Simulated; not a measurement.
Entries from a set of simulations; values are calculated unless marked as measured.

```cif
data_sno
_symmetry_space_group_name_H-M 'Pm-3m'
_symmetry_Int_Tables_number 221
_cell_length_a 3.0806
_cell_length_b 3.0806
_cell_length_c 3.0806
_cell_angle_alpha 90.000
_cell_angle_beta 90.000
_cell_angle_gamma 90.000
_cell_volume 29.23
loop_
_atom_site_label
_atom_site_type_symbol
_atom_site_symmetry_multiplicity
_atom_site_Wyckoff_symbol
_atom_site_fract_x
_atom_site_fract_y
_atom_site_fract_z
_atom_site_occupancy
Sn1 Sn 1 a 0.00000 0.00000 0.00000 1
O1 O 1 b 0.50000 0.50000 0.50000 1
_calc_subject 'Lattice dynamics of SnO (model cell, started as CsCl type)'
_calc_method 'DFT PBEsol, scalar-relativistic, plane waves, PAW'
_calc_program 'unnamed code'
_calc_settings_of_one_run 'cutoff 420 eV, 12×12×12 k-mesh, 4×4×4 q-mesh, Methfessel-Paxton occupations, smearing width 0.15 eV'
_calc_cost '6 runs, 2.7 min in all on 4 threads of Arm Neoverse V2, shared host (the runs of this entry)'
_calc_notes 'The structure was built from a prototype and need not be the compound’s stable phase. The program’s warnings: vibrations at or below zero. With no gap, or one that is small against the smearing, the frequencies hang on the k mesh and the smearing, most of all near Kohn anomalies. A semilocal functional can close a gap that the real compound would have, so the metallic treatment may be an artefact of the level. Spin-orbit coupling is left out, which can matter for the heavy elements here. The starting cell was built on a prototype and not taken from a measurement, so the phase need not exist. These are harmonic frequencies at zero temperature: anharmonic shifts, linewidths and thermal expansion are left out.'
_calc_space_group_after_relaxation_within_0p01_a 'Pm-3m'
_calc_volume_per_atom '14.6 Å³'
_calc_electronic_character 'no gap on this mesh'
_calc_highest_optical_mode_at_the_zone_centre_no_lo_to_term '-269 cm⁻¹'
_calc_lowest_optical_zone_centre_mode '-269 cm⁻¹'
_calc_lowest_mode_on_the_q_mesh_acoustic_modes_at_gamma_apart '-283 cm⁻¹'
_calc_highest_frequency_on_the_path_or_at_a_solved_wavevector '330 cm⁻¹'
_calc_imaginary_modes_on_the_4x4x4_q_mesh 'yes'
```

[Logs are printed without paths, hosts, clocks, repeated set-up lines and the standing remarks that a program may print on its own settings, such as how far it seeks lower states.]

[Hosts, paths, dates, database ids (printed as entryN), source tags and the programs' standing remarks are cut or masked in the printed files.]
